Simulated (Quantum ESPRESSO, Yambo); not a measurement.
# Quasiparticle gap of Ti2CO2 (MXene monolayer) in Yambo, part 2 of 3

Wanted: ground state, empty states, screening and self-energy for Ti2CO2 (MXene monolayer).

Quantum ESPRESSO 7.5 and Yambo 5.3.0; PBE and many-body steps on it, plane waves. Known limits of the many-body steps: not at the basis limit.

So far. Step 2 (Ground state): The gap is indirect, with the least direct gap 0.31 eV higher. Step 3 (Bands along the symmetry lines): The gap is 0.345 eV, as in the run before at this level.

## 4. Empty states on the mesh, 6×6×1 mesh, 60 bands

Level of this step: DFT, PBE, plane waves, norm-conserving pseudopotentials (Quantum ESPRESSO).

The sums over transitions need many empty states on a uniform mesh; this step solves for them.

Contents of pw.in:

```
&control
  calculation = 'nscf'
  prefix = 'x'
  outdir = 'o'
  pseudo_dir = 'pseudo'
/
&system
  ibrav = 0
  nat = 5
  ntyp = 3
  ecutwfc = 76.0
  nbnd = 60
  force_symmorphic = .true.
/
&electrons
  conv_thr = 1e-9
  electron_maxstep = 80
  diago_full_acc = .true.
  diago_thr_init = 5e-6
/
ATOMIC_SPECIES
  C 12.011 C.upf
  Ti 47.867 Ti.upf
  O 15.999 O.upf
CELL_PARAMETERS angstrom
  3.0291319339 0.0000000000 0.0000000000
  -1.5145659670 2.6233052061 0.0000000000
  0.0000000000 0.0000000000 18.0000000000
ATOMIC_POSITIONS crystal
  C 0.0000000000 0.0000000000 0.5000000000
  Ti 0.3333333333 0.6666666667 0.5725987547
  Ti 0.6666666667 0.3333333333 0.4274012453
  O 0.6666666667 0.3333333333 0.6228029922
  O 0.3333333333 0.6666666667 0.3771970078
K_POINTS automatic
  6 6 1 0 0 0
```

The run is started by

```
$ OMP_NUM_THREADS=1 mpirun -n 8 pw.x -nk 4 -in pw.in > pw.out
```

The program printed:

```text
[banner, memory and clock lines left out]
Program PWSCF v.7.5 starts

     Atomic positions and unit cell read from directory:
     o/x.save/

     Message from routine setup:
     using ibrav=0 with symmetry is DISCOURAGED, use correct ibrav instead

     bravais-lattice index     =            0
     lattice parameter (alat)  =       5.7242  a.u.
     unit-cell volume          =     965.2418 (a.u.)^3
     number of atoms/cell      =            5
     number of atomic types    =            3
     number of electrons       =        40.00
     number of Kohn-Sham states=           60
     kinetic-energy cutoff     =      76.0000  Ry
     charge density cutoff     =     304.0000  Ry
     Exchange-correlation= PBE
                           (   1   4   3   4   0   0   0)

     celldm(1)=   5.724230  celldm(2)=   0.000000  celldm(3)=   0.000000
     celldm(4)=   0.000000  celldm(5)=   0.000000  celldm(6)=   0.000000

     crystal axes: (cart. coord. in units of alat)
               a(1) = (   1.000000   0.000000   0.000000 )
               a(2) = (  -0.500000   0.866025   0.000000 )
               a(3) = (   0.000000   0.000000   5.942296 )

     reciprocal axes: (cart. coord. in units 2 pi/alat)
               b(1) = (  1.000000  0.577350 -0.000000 )
               b(2) = (  0.000000  1.154701  0.000000 )
               b(3) = (  0.000000 -0.000000  0.168285 )
     Pseudo is Norm-conserving + core correction, Zval =  4.0
     Generated using ONCVPSP code by D. R. Hamann
     Using radial grid of 1248 points,  4 beta functions with:
     Pseudo is Norm-conserving + core correction, Zval = 12.0
     Generated using ONCVPSP code by D. R. Hamann
     Using radial grid of 1586 points,  6 beta functions with:
     Pseudo is Norm-conserving + core correction, Zval =  6.0
     Generated using ONCVPSP code by D. R. Hamann
     Using radial grid of  936 points,  5 beta functions with:
     C                 4.00    12.01100     C ( 1.00)
     Ti               12.00    47.86700     Ti( 1.00)
     O                 6.00    15.99900     O ( 1.00)

     12 Sym. Ops., with inversion, found

   Cartesian axes

     site n.     atom                  positions (alat units)
         1        C      tau(   1) = (   0.0000000   0.0000000   2.9711482  )
         2        Ti     tau(   2) = (  -0.0000000   0.5773503   3.4025516  )
         3        Ti     tau(   3) = (   0.5000000   0.2886751   2.5397449  )
         4        O      tau(   4) = (   0.5000000   0.2886751   3.7008800  )
         5        O      tau(   5) = (  -0.0000000   0.5773503   2.2414164  )

     number of k points=     7
                       cart. coord. in units 2pi/alat
        k(    1) = (   0.0000000   0.0000000   0.0000000), wk =   0.0555556
        k(    2) = (   0.0000000   0.1924501   0.0000000), wk =   0.3333333
        k(    3) = (   0.0000000   0.3849002   0.0000000), wk =   0.3333333
        k(    4) = (   0.0000000  -0.5773503   0.0000000), wk =   0.1666667
        k(    5) = (   0.1666667   0.2886751   0.0000000), wk =   0.3333333
        k(    6) = (   0.1666667   0.4811252   0.0000000), wk =   0.6666667
        k(    7) = (   0.3333333   0.5773503   0.0000000), wk =   0.1111111

     Dense  grid:    86337 G-vectors     FFT dimensions: (  32,  32, 192)

     The potential is recalculated from file :
     o/x.save/charge-density

     Starting wfcs are   32 randomized atomic wfcs +   28 random wfcs

     Band Structure Calculation

     End of band structure calculation

          k = 0.0000 0.0000 0.0000 ( 10733 PWs)   bands (ev):

   -56.9180 -56.8923 -33.2852 -33.0937 -32.9776 -32.9776 -32.9620 -32.9620
   -18.0579 -17.9765 -10.2613  -5.0778  -4.2624  -4.2624  -3.9146  -3.9146
    -3.6885  -0.3365   0.7887   0.7887   1.4386   1.4386   2.2501   2.2501
[...]
25.8583  26.4180  26.4180  26.5424

          k = 0.0000 0.1925 0.0000 ( 10750 PWs)   bands (ev):

[...]
24.5207  24.7288  24.9760  25.2075

          k = 0.0000 0.3849 0.0000 ( 10776 PWs)   bands (ev):

[...]
15.5804  15.9613  16.0529  16.3633  16.9535  17.6505  18.1286  18.6040
    18.6719  19.8076  20.7427  20.7816  21.3323  21.3604  21.6340  22.3827
    23.1067  23.1345  23.5451  23.6665

          k = 0.0000-0.5774 0.0000 ( 10810 PWs)   bands (ev):

     [... further k-points ...]

     highest occupied, lowest unoccupied level (ev):     0.7887    1.1335

     XML data file, pseudopotentials, collected wavefunctions
```

The job ended after 3.7 s (8 MPI ranks of Arm Neoverse V2, shared host; peak memory 0.64 GiB; 29 s of CPU time).

Numbers from this step:

* gap: 0.3448 eV
* k of the valence top: 0, 0, 0
* k of the conduction bottom: 0, -0.5, 0
* least direct gap: 0.6499 eV
* k points computed: 7
* lowest point of the top converged band, above the valence top: 22.23 eV

On this mesh the gap is 0.345 eV.

## 5. Conversion and set-up

This step: Yambo 5.3.0; conversion and set-up on PBE, plane waves, norm-conserving pseudopotentials.

The states are converted to the many-body program's format and the q mesh is built.

The run is started by

```
$ (cd o/x.save; p2y > p2y.log; mv SAVE ../..); yambo > setup.log
```

The program printed:

```text
 Yambo, version 5.3.0

 [02] CORE Variables Setup
 =========================

  [02.01] Unit cells
  ==================

  Cell kind             :  HCP
  Atoms in the cell     :  C  Ti  O
  number of C  atoms    :  1
  number of Ti atoms    :  2
  number of O  atoms    :  2

  List of atomic masses
  Mass of C     :  12.01100
  Mass of Ti    :  47.86700
  Mass of O     :  15.99900

  List of atomic coordinates    : [cc]
  C1       :   0.00000   0.00000  17.00754  order 1
  Ti1       : -0.34920E-09   3.3049       19.477      order 2
  Ti2       :   2.86211   1.65244  14.53808  order 3
  O1       :   2.86211   1.65244  21.18469  order 4
  O2       : -0.34920E-09   3.3049       12.830      order 5

  Alat factors          :   5.72423   4.95733  34.01507 [a.u.]
  Direct lattice volume :  965.2418 [a.u.]
  Direct lattice vectors:  A[ 1 ]  A[ 2 ]  A[ 3 ]
   A[ 1 ]:  1.000000  0.000000  0.000000  [iru]
   5.724230  0.000000  0.000000  [cc]
   A[ 2 ]: -0.500000  1.000000  0.000000  [iru]
  -2.862115  4.957328  0.000000  [cc]
   A[ 3 ]:  0.000000  0.000000  1.000000  [iru]
    0.00000   0.00000  34.01507  [cc]

  Recip. lattice volume :  0.256982 [a.u.]
  Recip. lattice vectors:  B[ 1 ]  B[ 2 ]  B[ 3 ]
   B[ 1 ]:  1.000000  0.500000  0.000000  [iku]
   1.097647  0.633727 -0.000000  [cc]
   B[ 2 ]:  0.000000  1.000000  0.000000  [iku]
   0.000000  1.267454  0.000000  [cc]
   B[ 3 ]:  0.000000  0.000000  1.000000  [iku]
   0.000000 -0.000000  0.184718  [cc]

  [02.02] Symmetries
  ==================

  Inversion symmetry    : yes
  Spatial inversion     : yes
  Inversion index       :   7
  K-space Time-reversal : no
  Magnetic symmetries   : no
  Group table correct   : yes
  Symmetries units      :  [cc]

   [S  1]:   1.0000       0.0000       0.0000     -0.16950E-16   1.0000       0.0000       0.0000       0.0000       1.0000
   [S  2]:   1.0000       0.0000       0.0000      0.38120E-10  -1.0000       0.0000       0.0000       0.0000      -1.0000
   [S  3]: -0.500000  0.866025  0.000000 -0.866025 -0.500000  0.000000  0.000000  0.000000  1.000000
[...]
[S 11]:  0.500000  0.866025  0.000000  0.866025 -0.500000  0.000000  0.000000  0.000000  1.000000
   [S 12]:  0.500000 -0.866025  0.000000 -0.866025 -0.500000  0.000000  0.000000  0.000000  1.000000

  [02.03] Reciprocal space
  ========================

  nG shells         :   4186
  nG charge         :   86337
  nG WFs            :  13551
  nC WFs            :  10842
  G-vecs. in first 80 shells:  [ Number ]
    1   3   5   7   9  11  13  19  31
    33   45   57   69   71   83   85   97  109
   111  123  125  137  143  155  157  169  181
[...]
717   741   753   765   789   801   825   837
  ...
  Shell energy in first 80 shells:  [ mHa ]
[...]
4641.79      4866.34      4918.91      4930.43      5170.66      5277.18      5292.85      5527.54      5622.54
[...]
K/Q-points units:
  rlu = crystal or reduced units; cc = cartesian coordinates; iku = interal k-units

  K [1]          [rlu]:  0.000000  0.000000  0.000000
         WF components:  10733
  K [2]          [rlu]:  0.000000  0.166667  0.000000
         WF components:  10750
  K [3]          [rlu]:  0.000000  0.333333  0.000000
         WF components:  10776
  K [4]          [rlu]:  0.000000 -0.500000  0.000000
         WF components:  10810
  K [5]          [rlu]:  0.166667  0.166667  0.000000
         WF components:  10798
  K [6]          [rlu]:  0.166667  0.333333  0.000000
         WF components:  10835
  K [7]          [rlu]:  0.333333  0.333333  0.000000
         WF components:  10842

  [02.05] Energies & Occupations
  ==============================

  [X] === General ===
  [X] Electronic Temperature                        :  0.000000  0.000000 [eV K]
  [X] Bosonic    Temperature                        :  0.000000  0.000000 [eV K]
  [X] Finite Temperature mode                       : no
  [X] El. density                                   :  0.27965E+24 [cm-3]
  [X] Fermi Level                                   :  0.788689 [eV]

  [X] === Gaps and Widths ===
  [X] Conduction Band Min                           :  0.344770 [eV]
  [X] Valence Band Max                              :  0.000000 [eV]
  [X] Filled Bands                                  :  20
  [X] Empty Bands                                   :   21   60
  [X] Direct Gap                                    :  0.649932 [eV]
  [X] Direct Gap localized at k                     :  1
  [X] Indirect Gap                                  :  0.344770 [eV]
  [X] Indirect Gap between kpts                     :   1   4
  [X] Last valence band width                       :  2.814646 [eV]
  [X] 1st conduction band width                     :  0.804880 [eV]

  E @ K [1]:  [eV]
  -57.70667 -57.68098 -34.07389 -33.88238 -33.76627 -33.76627 -33.75064 -33.75064
[...]
occ @ K [1]
[...]
E @ K [2]:  [eV]
[...]
occ @ K [2]
[...]
E @ K [3]:  [eV]
[...]
occ @ K [3]
[...]
E @ K [4]:  [eV]
[...]
occ @ K [4]
[...]
E @ K [5]:  [eV]
[...]
occ @ K [5]
[...]
E @ K [6]:  [eV]
[...]
occ @ K [6]
[...]
E @ K [7]:  [eV]
[...]
occ @ K [7]
[...]
0.000000  0.000000  0.000000  0.000000  0.000000  0.000000  0.000000  0.000000
   0.000000  0.000000  0.000000  0.000000  0.000000  0.000000  0.000000  0.000000

 [03] Transferred momenta grid and indexing
 ==========================================

 IBZ Q-points                                      :   7
 BZ  Q-points                                      :   36

 K/Q-points units:
 rlu = crystal or reduced units; cc = cartesian coordinates; iku = interal k-units

 Q [1]          [rlu]:  0.000000  0.000000  0.000000
 Q [2]          [rlu]: -0.32620E-17  0.16667       0.0000
 Q [3]          [rlu]: -0.65239E-17  0.33333       0.0000
 Q [4]          [rlu]:  0.97859E-17 -0.50000       0.0000
 Q [5]          [rlu]:  0.166667  0.166667  0.000000
 Q [6]          [rlu]:  0.166667  0.333333  0.000000
 Q [7]          [rlu]:  0.333333  0.333333  0.000000

  [03.01] X indexes
  =================

   [03.01.01] Sigma indexes
   ========================

 [06] Game Over & Game summary
```

(Part 2 of 3 ends here.)

[Paths, hosts, dates, memory and timing lines, banners, echoed tables and standing remarks are left out of the program output.]

[Logs are printed without paths, hosts, clocks, repeated set-up lines and the standing remarks that a program may print on its own settings, such as how far it seeks lower states.]

[Runs of the session that timed out or met a known fault of the program may be left out.]

[Hosts, paths, dates, database ids (printed as entryN), source tags and the programs' standing remarks are cut or masked in the printed files.]
